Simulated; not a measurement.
# Lattice dynamics of InTe2 (built on the sites of a database entry of BiO2)

Wanted: phonon frequencies of InTe2 (built on the sites of a database entry of BiO2) and what follows from them.

Method: DFT PBE+D3(BJ), scalar-relativistic, plane waves, PAW.

The structure was built from a prototype and need not be the compound's stable phase.

### Step 1. The starting structure

Symmetry: Fm-3m, No. 225, cubic system. The conventional cell has a = 6.740 Å, b = 6.740 Å, c = 6.740 Å, α = 90.00°, β = 90.00°, γ = 90.00°. Nearest to In lie 8 Te at 2.92 Å. Te has 4 In at 2.92 Å nearest. Farther neighbours and most contacts between anions are not listed.

### Step 2. Coarse relaxation

A rough relaxation comes first, because large forces or stress need no tight tolerances yet.

File input.yaml:

```yaml
crystal:
  lattice:
    - [0.0, 3.37017, 3.37017]
    - [3.37017, 0.0, 3.37017]
    - [3.37017, 3.37017, 0.0]
  atoms:
    - { symbol: In, position: [0.0, 0.0, 0.0] }
    - { symbol: Te, position: [0.75, 0.75, 0.75] }
    - { symbol: Te, position: [0.25, 0.25, 0.25] }
kpoints:
  mp_grid: { grid: [6, 6, 6] }
hamiltonian:
  xc: pbe
  dispersion: d3bj
scf:
  occupations: { method: gaussian, width: 0.1 }
output:
  forces: true
  stress: true
  eigenvalues: true
relax:
  adjacent_minimum: "off"
  f_tol: 0.05
  max_steps: 80
  cell: { stress_tol: 0.5 }
```

Command:

```console
dft run input.yaml --threads 8 --pin off --max-ram 14336MiB --backend cpu --events-out ev --progress --plain --runs-dir out
```

Numbers of over 12 decimals in the logs are rounded to 6 here.

The log of the run:

```text
The last accepted step is kept in <dir> (removed where the run ends without a failure and the disk answers)
Engine: dft, x86_64-unknown-linux-gnu
Pseudopotentials: kind: paw
Pseudopotential: In, paw, valence charge 13, recommended cutoff 420 eV (normal), In.paw
Pseudopotential: Te, paw, valence charge 16, recommended cutoff 420 eV (normal), Te.paw
Functional definition: PBE
  parameter kappa = 0.804
[...]
F+E_penalty+E_count = -19558.44983707 eV   max|allowed force component| = 9.830e-18 eV/Å   (the final SCF, on the basis selected at the relaxed cell)
  cell:  # Å, volume = 94.9574 Å³
    - [0, 3.621037, 3.621037]
    - [3.621037, 0, 3.621037]
    - [3.621037, 3.621037, 0]
  atoms:
    - { symbol: In, position: [0, 0, 0] }
    - { symbol: Te, position: [0.750000, 0.75, 0.750000] }
    - { symbol: Te, position: [0.250000, 0.25, 0.25] }
[key lines of the parts left out:]
SCF converged after 5 iterations
Free energy (F): -19558.449837 eV
Fermi energy:    8.969597 eV
P = ⅓ Tr σ = 0.1575 GPa (1.575 kbar)
```

Run time: 1.6 s. Hardware: 8 threads of Intel Xeon Platinum 8488C (Sapphire Rapids), shared host; peak memory 0.55 GiB; 8.6 s of CPU time.

Relaxation path:

```
step  energy less that of the first step (eV)  largest force component (eV/Å)  pressure (GPa)  volume (Å³)
   1                                   0.0000                          0.0000           16.34        76.56
   2                                  -0.6880                          0.0000            4.34        88.00
   3                                  -0.7701                          0.0000            1.14        93.02
   4                                  -0.7774                          0.0000            0.14        94.96
  5*                                  -0.7810                          0.0000            0.16        94.96
```

Relaxation steps marked * repeat the geometry before them on a plane-wave basis chosen anew for their cell, so energy and pressure can jump there.

Forces are held to the 48 operations that the run works with; a distortion that breaks them can't arise in this run.

```
conventional cell, symmetrised  before  after   change
                         a (Å)   6.740  7.242   +7.4 %
                         b (Å)   6.740  7.242   +7.4 %
                         c (Å)   6.740  7.242   +7.4 %
              volume (Å³/atom)   25.52  31.65  +24.0 %
```

The relaxed structure:

```
In Te
1.0
     0.00000    3.62104    3.62104
     3.62104    0.00000    3.62104
     3.62104    3.62104    0.00000
In Te
1 2
Direct
  0.00000 0.00000 0.00000
  0.75000 0.75000 0.75000
  0.25000 0.25000 0.25000
```

Numbers from this step:

```yaml
pressure: 0.1575 GPa
volume_per_atom: 31.65 Å³
gap_on_the_k_mesh: 0 eV
```

In this step the volume went from 25.52 to 31.65 Å³/atom.

### Step 3. Bringing the structure to rest

The cell and atoms are relaxed, since residual forces and stress would shift the frequencies.

File input.yaml:

```yaml
crystal:
  lattice:
    - [0.0, 3.6210372163, 3.6210372163]
    - [3.6210372163, 0.0, 3.6210372163]
    - [3.6210372163, 3.6210372163, 0.0]
  atoms:
    - { symbol: In, position: [0.0, 0.0, 0.0] }
    - { symbol: Te, position: [0.75, 0.75, 0.75] }
    - { symbol: Te, position: [0.25, 0.25, 0.25] }
kpoints:
  mp_grid: { grid: [10, 10, 10] }
hamiltonian:
  xc: pbe
  dispersion: d3bj
scf:
  occupations: { method: gaussian, width: 0.1 }
output:
  forces: true
  stress: true
  eigenvalues: true
  write_density: true
  write_potential: true
  elf: true
  volumetric_format: npy
relax:
  adjacent_minimum: "off"
  f_tol: 0.005
  max_steps: 80
  cell: { stress_tol: 0.05 }
```

The log of the run:

```text
[...]
Crystal: 3 atoms, lattice volume = 94.957 Å³
Basis set: ecut = 420 eV, 1837 PW (Γ), exchange–correlation on 72×72×72 points (8 copies of the dense FFT grid, shifted against one another)
Bands: 27, of which v1, the nominal top of the filled ones, is band 23 counted from 1 (22 counted from 0)
Symmetry: 48 space group operations
[...]
k-points: 47 of 1000
[...]
SCF iter   1: F=—  HF=-19558.445114 eV  |F-HF|=—  |Δ(HF+E_count)|=         —  Δρ=2.07e-3  dr2=9.11e-3  ethr=1.77e-3  ⟨swp⟩=6.2  Hψ=5528  notcnv=0
[...]
SCF iter   7: F=-19558.442131 eV  HF=-19558.442131 eV  |F-HF|=2.18e-9  |Δ(HF+E_count)|=   1.34e-8  Δρ=2.10e-6  dr2=2.72e-9  ethr=2.22e-10  ⟨swp⟩=10.0  Hψ=8644  notcnv=0
SCF 1 converged in 7 iterations: F = -19558.442131 eV  dr2 = 2.72e-9
[...]
relax step   1: F+E_penalty+E_count = -19558.44213091 eV  Δ(F+E_penalty+E_count) = +0.000e0 eV  max|allowed force component| = 2.698e-18 eV/Å  Δτ_max = 0.0000 Å  P = +0.106 GPa  Ω = 94.957 Å³  (7 SCF iters, dr2 threshold 1.00e-7 eV, accepted)
Crystal: 3 atoms, lattice volume = 95.242 Å³
[...]
SCF iter   4: F=-19558.442148 eV  HF=-19558.442148 eV  |F-HF|=4.69e-10  |Δ(HF+E_count)|=   6.97e-8  Δρ=2.73e-6  dr2=7.08e-9  ethr=6.29e-11  ⟨swp⟩=7.6  Hψ=8808  notcnv=0
SCF 2 converged in 4 iterations: F = -19558.442148 eV  dr2 = 7.08e-9
relax step   2: F+E_penalty+E_count = -19558.44214753 eV  Δ(F+E_penalty+E_count) = -1.662e-5 eV  max|allowed force component| = 2.621e-17 eV/Å  Δτ_max = 0.0000 Å  P = -0.025 GPa  Ω = 95.242 Å³  energy of the carried Pulay correction = -5.522e-5 eV  (4 SCF iters, dr2 threshold 2.83e-8 eV, accepted)
[...]
SCF iter   1: F=—  HF=-19558.442192 eV  |F-HF|=—  |Δ(HF+E_count)|=         —  Δρ=3.54e-6  dr2=6.21e-9  ethr=3.05e-7  ⟨swp⟩=3.0  Hψ=8838  notcnv=0
eigensolver tolerance schedule: the retry pair's looser diagonalisation over-reported the residual by 22126.79 of it (diagonalisation noise at an unbounded share of the residual, at the tolerance the schedule requests for it); recorded, not acted on — ethr = c·dr2/N_el stays at c = 1.0e-1
[...]
SCF iter   2: F=—  HF=-19558.442194 eV  |F-HF|=—  |Δ(HF+E_count)|=   2.48e-6  Δρ=9.43e-7  dr2=8.19e-10  ethr=1.38e-11  ⟨swp⟩=3.3  Hψ=3358  notcnv=0
[...]
SCF iter   5: F=-19558.442194 eV  HF=-19558.442194 eV  |F-HF|=0.00e0  |Δ(HF+E_count)|=  3.64e-12  Δρ=5.42e-8  dr2=1.84e-12  ethr=1.00e-12  ⟨swp⟩=6.9  Hψ=6063  notcnv=0
SCF 3 converged in 5 iterations: F = -19558.442194 eV  dr2 = 1.84e-12
relax step   3: F+E_penalty+E_count = -19558.44219418 eV  Δ(F+E_penalty+E_count) = -4.665e-5 eV  max|allowed force component| = 2.467e-17 eV/Å  Δτ_max = 0.0000 Å  P = -0.025 GPa  Ω = 95.242 Å³  stress off target by 2.53e-2 GPa  SCF on the basis re-selected at this cell (its energy is not comparable with the rows above)  (5 SCF iters)
[...]
SCF converged after 5 iterations
Free energy (F): -19558.442194 eV
[...]
Internal energy: -19558.426682 eV  (E = F + TS)
E sigma→0 (E₀):  -19558.434438 eV
Entropy (-TS):   -0.015512 eV (-5.171 meV/atom)
Fermi energy:    8.912323 eV
[...]
--- Stress (GPa, compression-positive) ---
       -0.025254      -0.000000      -0.000000
       -0.000000      -0.025254      -0.000000
       -0.000000      -0.000000      -0.025254
  P = ⅓ Tr σ = -0.0253 GPa (-0.253 kbar)
--- Band table (eV; the first three rows and the last of 47) ---
  k-point 0: bands = [... 19 lower, 6.1163, 6.7712, 7.8441, 7.8441, 7.8441, 10.8383, 10.8383, 10.8383]
  k-point 1: bands = [... 19 lower, 6.0905, 6.4059, 7.7628, 7.7628, 8.6201, 10.9356, 10.9437, 10.9437]
  k-point 2: bands = [... 19 lower, 6.0366, 6.3713, 7.5390, 7.5390, 9.4786, 11.2987, 11.2987, 11.5603]
  k-point 46: bands = [... 19 lower, 5.7840, 7.1210, 8.8865, 9.6391, 9.8210, 12.1023, 13.5495, 13.9743]
--- Relaxed structure (2 steps of the walk, 2 accepted, 1 SCFs on fresh bases) ---
[...]
cell:  # Å, volume = 95.2422 Å³
    - [0, 3.624654, 3.624654]
    - [3.624654, 0, 3.624654]
    - [3.624654, 3.624654, 0]
  atoms:
    - { symbol: In, position: [0, 0, 0] }
    - { symbol: Te, position: [0.750000, 0.750000, 0.750000] }
    - { symbol: Te, position: [0.250000, 0.250000, 0.250000] }
```

Wall time 2.2 s (8 threads); peak memory 0.62 GiB; 14 s of CPU time.

Little changed from the start: no atom moved by 0.005 Å and no cell edge by 0.1 %.

This step gave:

| Property | Result |
| --- | --- |
| pressure | -0.02525 GPa |
| volume per atom | 31.75 Å³ |

Valence density in the ac plane of a cell with a along [110], b along [-110] and c along [001] of the cube at fractional y = 0.000, with atoms of In and Te within 0.2 Å of it. It is the smooth field of the valence electrons, not physical close to the nuclei.

Ten steps, logarithmic in the rise over the least value, from '_' (0 e/Å³) to '@' (16 e/Å³), each cell a mean:
```
%%##==::..............::==##%%%%**--................--**%%
**++--....::::::::::....--++****==::....::::::::....::==**
--::....::--======--::....::----::....::--====--::....::--
........::==##%%##==::..............::--**%%%%**--::......
____....--**@@@@%%++--....________..::==##@@@@##==::..____
______..::++%%@@%%++::..__________..::--##@@@@##--::..____
______..::--++**++--::..____________..::==****==::..______
________..::------::..______________....::----::....______
__________..........__________________............________
____________......________________________....____________
____________......______________________........__________
________....::::::....________________..::::::::..________
________..::======::..______________..::--====--::..______
______..::==##%%##==::..____________..--**%%%%**--..______
______..--**@@@@%%++--..__________..::==##@@@@##==::..____
____....--++%%@@%%++--....________..::--##@@@@##--::..____
::......::--++**++--::......::......::--==****==--::......
==--::..::::------::....::--====--....::::----::::..::--==
##**--::..............::--**####++::................::++##
@@##==::..............::++##@@%%**--................--**%%
```
Columns run along a (10.3 Å), rows up along c (7.2 Å), edges of the conventional cell, whose origin can differ from the input's. Atoms in or near the plane, at fractional coordinates: In at (0.00, 0.00), In at (0.50, 0.00), Te at (0.25, 0.75), Te at (0.75, 0.75), Te at (0.25, 0.25), Te at (0.75, 0.25).

ELF in the ac plane of a cell with a along [110], b along [-110] and c along [001] of the cube at fractional y = 0.000, with atoms of In and Te within 0.2 Å of it. It is the smooth field of the valence electrons, not physical close to the nuclei.

Ten even steps from '0' (0.00) to '9' (0.61), each cell a mean:
```
01334455554331003334555543320
23346999986433234358999985333
43369987899633433489877898433
33489742479843333699522589633
12489511169842113698301389631
01489620269841002698310489620
00379854689730001599755799510
00258988899510001379988997300
00025678774200000136788763100
00001233321000000012333321000
00012455542100000023455432000
00137899987410000258999885200
00279987799620001489877898410
01389742479831002698522589610
11489511169841112697301379621
22489620269842223698310489632
33479864689743333599745799533
43358988998534443479988996434
12335788875342113346788764331
01333333333331002333333333320
```
Columns run along a (10.3 Å), rows up along c (7.2 Å), edges of the conventional cell, whose origin can differ from the input's. Atoms in or near the plane, at fractional coordinates: In at (0.00, 0.00), In at (0.50, 0.00), Te at (0.25, 0.75), Te at (0.75, 0.75), Te at (0.25, 0.25), Te at (0.75, 0.25).

Electrostatic potential energy in the ac plane of a cell with a along [110], b along [-110] and c along [001] of the cube at fractional y = 0.000, with atoms of In and Te within 0.2 Å of it. With pseudopotentials it is smooth inside the atoms' cores, unlike the true potential.

Values in eV, 11 rows by 16 columns, each cell a mean:
```
-29  -7   9   8   8   9   0 -26 -29  -7   9   8   8   9   0 -26
 -1   7   4  -3  -1   0   8   1  -1   7   4  -3  -1   0   8   1
 11  10  -3  29  40  -4   9  11  11  10  -3  29  40  -4   9  11
 13  12   2   3   9  -2  11  13  13  12   2   3   9  -2  11  13
 13  13  11   5   4   9  12  13  13  13  11   5   4   9  12  13
 13  13  12  11  11  12  13  13  13  13  12  11  11  12  13  13
 13  12   9   0  -2   7  12  13  13  12   9   0  -2   7  12  13
 13  11  -1  13  22  -4  10  12  13  11  -1  13  22  -4  10  12
 10  10  -2  23  34  -4   9  10  10  10  -2  23  34  -4   9  10
 -9   5   6  -4  -5   3   7  -6  -9   5   6  -4  -5   3   7  -6
-31 -10   9  10  10  10  -2 -29 -31 -10   9  10  10  10  -2 -29
```
Columns run along a (10.3 Å; values clipped at the 3rd and 97th percentile), rows up along c (7.2 Å), edges of the conventional cell, whose origin can differ from the input's. Atoms in or near the plane, at fractional coordinates: In at (0.00, 0.00), In at (0.50, 0.00), Te at (0.25, 0.75), Te at (0.75, 0.75), Te at (0.25, 0.25), Te at (0.75, 0.25).

In this step the volume went from 31.65 to 31.75 Å³/atom.

### Step 4. Tight relaxation

Phonons need a cell at rest on their own settings, so the relaxation is repeated with tight tolerances on forces and stress, using the mesh and the filling of the phonon run that follows.

File input.yaml:

```yaml
crystal:
  lattice:
    - [0.0, 3.6246535423, 3.6246535423]
    - [3.6246535423, 0.0, 3.6246535423]
    - [3.6246535423, 3.6246535423, 0.0]
  atoms:
    - { symbol: In, position: [0.0, 0.0, 0.0] }
    - { symbol: Te, position: [0.75, 0.75, 0.75] }
    - { symbol: Te, position: [0.25, 0.25, 0.25] }
kpoints:
  mp_grid: { grid: [12, 12, 12] }
hamiltonian:
  xc: pbe
  dispersion: d3bj
scf:
  occupations: { method: methfessel_paxton, width: 0.2 }
output:
  forces: true
  stress: true
  eigenvalues: true
relax:
  adjacent_minimum: "off"
  f_tol: 0.001
  max_steps: 60
  cell: { stress_tol: 0.01 }
```

The log of the run:

```text
[...]
Crystal: 3 atoms, lattice volume = 95.242 Å³
Basis set: ecut = 420 eV, 1837 PW (Γ), exchange–correlation on 72×72×72 points (8 copies of the dense FFT grid, shifted against one another)
Bands: 27, of which v1, the nominal top of the filled ones, is band 23 counted from 1 (22 counted from 0)
Symmetry: 48 space group operations
[...]
k-points: 72 of 1728
[...]
--- Relaxed structure (1 steps of the walk, 1 accepted, 1 SCFs on fresh bases) ---
[...]
cell:  # Å, volume = 95.2422 Å³
    - [0.0, 3.6246535423, 3.6246535423]
    - [3.6246535423, 0.0, 3.6246535423]
    - [3.6246535423, 3.6246535423, 0.0]
  atoms:
    - { symbol: In, position: [0.0, 0.0, 0.0] }
    - { symbol: Te, position: [0.750000, 0.750000, 0.750000] }
    - { symbol: Te, position: [0.250000, 0.250000, 0.250000] }
[key lines of the parts left out:]
SCF converged after 6 iterations
Free energy (F): -19558.430834 eV
Fermi energy:    8.902955 eV
P = ⅓ Tr σ = 0.0019 GPa (0.019 kbar)
```

Wall time 2.1 s (8 threads); peak memory 0.65 GiB; 14 s of CPU time.

Little changed from the start: no atom moved by 0.005 Å and no cell edge by 0.1 %.

Numbers from this step:

```
pressure : 0.001908 GPa
```

The forces vanish by symmetry and the pressure is 0.002 GPa, within the tolerances set. The cell now holds 31.75 Å³/atom.

### Step 5. Zone-centre response

The zone centre comes first: it holds the modes that light can see, as far as symmetry allows. No field response is asked, since the mesh shows no gap.

Changes to input.yaml since step 4:

```diff
@@ -17,9 +17,4 @@
 output:
-  forces: true
-  stress: true
   eigenvalues: true
-relax:
-  adjacent_minimum: "off"
-  f_tol: 0.001
-  max_steps: 60
-  cell: { stress_tol: 0.01 }
+phonons:
+  method: dfpt
```

The log of the run:

```text
zone centre: on kpoints.mp_grid the ground state, and the responses unless they are solved on pairs of k-points, stand on 163 of the mesh's 1728 k-points, reduced under 8 symmetry operations, with k and −k counted as one. Each operation leaves every solved displacement unchanged or reverses it
[...]
Crystal: 3 atoms, lattice volume = 95.242 Å³
Basis set: ecut = 420 eV, 1837 PW (Γ), exchange–correlation on 72×72×72 points (8 copies of the dense FFT grid, shifted against one another)
Bands: 27, of which v1, the nominal top of the filled ones, is band 23 counted from 1 (22 counted from 0)
Symmetry: 48 space group operations
k-points: 163 of 1728 (irreducible under 8 space group operations, time reversal used)
[...]
SCF iter   1: F=—  HF=-19558.434353 eV  |F-HF|=—  |Δ(HF+E_count)|=         —  Δρ=2.28e-3  dr2=1.13e-2  ethr=1.77e-3  ⟨swp⟩=5.9  Hψ=18504  notcnv=0
[...]
SCF iter   9: F=-19558.430834 eV  HF=-19558.430834 eV  |F-HF|=3.64e-12  |Δ(HF+E_count)|=  9.46e-11  S|Δr|=    0.00e0  Δρ=3.28e-8  dr2=9.08e-13  ethr=1.00e-12  ⟨swp⟩=5.2  Hψ=23666  notcnv=0
SCF 1 converged in 9 iterations: F = -19558.430834 eV  dr2 = 9.08e-13
[...]
DFPT response loops at Γ: preconditioner auto → Kerker (q_TF=auto, 2.408 Å⁻¹) (partly filled bands, converged f_vac=0.066); β = 1.00, the filter's whole step (`scf.mixing.beta` (0.50) is not read by the response loops under this deck's `scf.mixing.preconditioner`; to damp them name `kerker` or `kerker_dos`, under which they read `scf.mixing.beta`, and type it under 1.00, their step now; both keys bind the ground state too); Broyden in place of MSR1
SCF converged after 9 iterations
[...]
Free energy (F): -19558.430834 eV
[...]
Internal energy: -19558.429184 eV  (E = F + TS)
E sigma→0 (E₀):  -19558.430421 eV
Entropy (-TS):   -0.001650 eV (-0.550 meV/atom)
Fermi energy:    8.902955 eV
[...]
--- Band table (eV; the first three rows and the last of 163) ---
  k-point 0: bands = [... 19 lower, 6.1193, 6.7689, 7.8458, 7.8458, 7.8458, 10.8389, 10.8389, 10.8389]
  k-point 1: bands = [... 19 lower, 6.1009, 6.4431, 7.7893, 7.7893, 8.4478, 10.8991, 10.9108, 10.9108]
  k-point 2: bands = [... 19 lower, 6.0577, 6.3695, 7.6280, 7.6280, 9.2466, 11.1505, 11.1505, 11.2609]
  k-point 162: bands = [... 19 lower, 6.4200, 6.4200, 9.0157, 9.7319, 9.7320, 11.9101, 13.7801, 13.7801]
--- Phonons (Γ-DFPT): 2 representative perturbations + reference, on 163 of 1728 k-points (Σ response iterations 6) ---
  k mesh reduced under 8 symmetry operations, with k and −k counted as one. Each operation leaves every solved displacement unchanged or reverses it
  ASR residual: 2.646e-5 → 0.000e0 eV/Å²; symmetrization residual: 4.936e-5 eV/Å²
  pairwise dispersion correction: d3bj (s6 = 1.0, s8 = 0.7875, a1 = 0.4289, a2_bohr = 4.4407), with the weights of each atom's references fixed at the reference crystal's, and the forces and stress that the weights' published response gives there kept as a pressure on the atom's counted neighbours (hamiltonian.dispersion)
  ASR residual per site (eV/Å²): 2.65e-5 2.12e-5 2.12e-5
  Γ frequencies (cm⁻¹): 0.00 0.00 0.00 38.93 38.93 38.93 88.92 88.92 88.92
  non-analytic LO–TO correction: not included (Born effective charges unavailable; polar crystals: no LO–TO splitting at Γ)
```

Wall time 13 s (8 threads); peak memory 1.7 GiB; 85 s of CPU time.

Numbers from this step:

| Item | Value |
| --- | --- |
| sum-rule residual before enforcement | 2.65e-5 eV/Å² |
| point group | m-3m |
| highest optical mode at the zone centre (no LO-TO term) | 88.92 cm⁻¹ |
| lowest optical zone-centre mode | 38.93 cm⁻¹ |

Patterns of degenerate modes are one choice out of their space. The modes at Γ (shares of kinetic energy by element, %):

```
mode  frequency (cm⁻¹)  symmetry  In %  Te %
   1               0.0  acoustic    31    69
   2               0.0  acoustic    31    69
   3               0.0  acoustic    31    69
   4              38.9       T2g     0   100
   5              38.9       T2g     0   100
   6              38.9       T2g     0   100
   7              88.9       T1u    69    31
   8              88.9       T1u    69    31
   9              88.9       T1u    69    31
```

Displacements in mode 6 (38.9 cm⁻¹), the largest set to 1:
```
In1  0.00  0.00  0.00
Te2  0.00  0.28  1.00
Te3  0.00 -0.28 -1.00
```

Displacements in mode 8 (88.9 cm⁻¹), the largest set to 1:
```
In1  0.00  0.00  1.00
Te2  0.00  0.00 -0.45
Te3  0.00  0.00 -0.45
```

Before it was imposed, the acoustic sum rule was missed by 2.6e-5 eV/Å². Small misses are needed for a sound result but don't prove that mesh and cutoff are converged. The lowest optical mode is real, 38.9 cm⁻¹.

(Continued in part 2 of 2.)

[Logs are printed without paths, hosts, clocks, repeated set-up lines and the standing remarks that a program may print on its own settings, such as how far it seeks lower states.]

[Hosts, paths, dates, database ids (printed as entryN), source tags and the programs' standing remarks are cut or masked in the printed files.]
